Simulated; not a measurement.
Computed results, one entry a study.

## Structural relaxation of generalised stacking fault on (111) (glide set) of a Ge-Si solid solution (72 atoms)

The cell holds 72 atoms: 51 Ge and 21 Si. Its edges and angles: a = 6.849 Å, b = 11.862 Å, c = 19.604 Å, α = 90.0°, β = 86.7°, γ = 90.0°. It derives from Ge and Si. diamond-structure Ge (a = 5.5919 A), cell with z along [111], 1 x 3 x 2 periods; the third cell vector is tilted by 0.167 of 1/2[11-2] and lengthened by 0.2 A, so the cell holds one fault (glide set); displaced by a Gaussian of 0.01 A; 21 of 72 Ge sites given to Si at random (lattice constant by Vegard's rule between Ge and Si); then relaxed. The structure's axis is c.

| Quantity | Value |
| --- | --- |
| method | Kohn-Sham DFT, PBE, PAW (set soft_2), plane waves |
| program | unnamed code |
| settings of one run | cutoff 420 eV, 2×1×1 k-mesh, Gaussian occupations, smearing width 0.05 eV, threads 4, repeats 1×1×1 |
| cost | 3 runs, 6.3 min in all on 4 threads of Intel Xeon Platinum 8259CL at 2.50GHz (Skylake/Cascade Lake), shared host (the runs of this entry) |
| notes | The host structure and its lattice constant were typed by rule, without a check against the phase diagram. |
| energy change in the relaxation | -116.2 meV/atom |
| r.m.s. displacement | 0.366 Å |
| largest displacement | 0.631 Å |
| free energy per atom | -3227.6287 eV/atom |
| density | 4.485 g/cm³ |
| pressure | 2.038 GPa |
| r.m.s. force component | 0.01473 eV/Å |
| wall time of the 3 DFT runs | 6.3 min |

Relaxation lowers the energy by 116 meV/atom and moves atoms by 0.37 Å r.m.s.; the r.m.s. force component goes from 0.39 to 0.015 eV/Å, the pressure goes from 3.7 to 2.0 GPa. By the final cutoffs 0 of 138 bonded pairs parted and 6 joined. Afterwards all atoms of each element have one and the same coordination, so bonds have reconnected across the defect, which no longer shows in the counts. Layers on the two sides of the fault moved in opposite directions along the plane, so much of the imposed slip has spread into a shear of the crystal. From the first step to the last the energy fell by 8.368 eV, and the largest move was 0.63 Å (Ge54, with 1 other atom within 2 % of it).

[Hosts, paths, dates, database ids (printed as entryN), source tags and the programs' standing remarks are cut or masked in the printed files.]
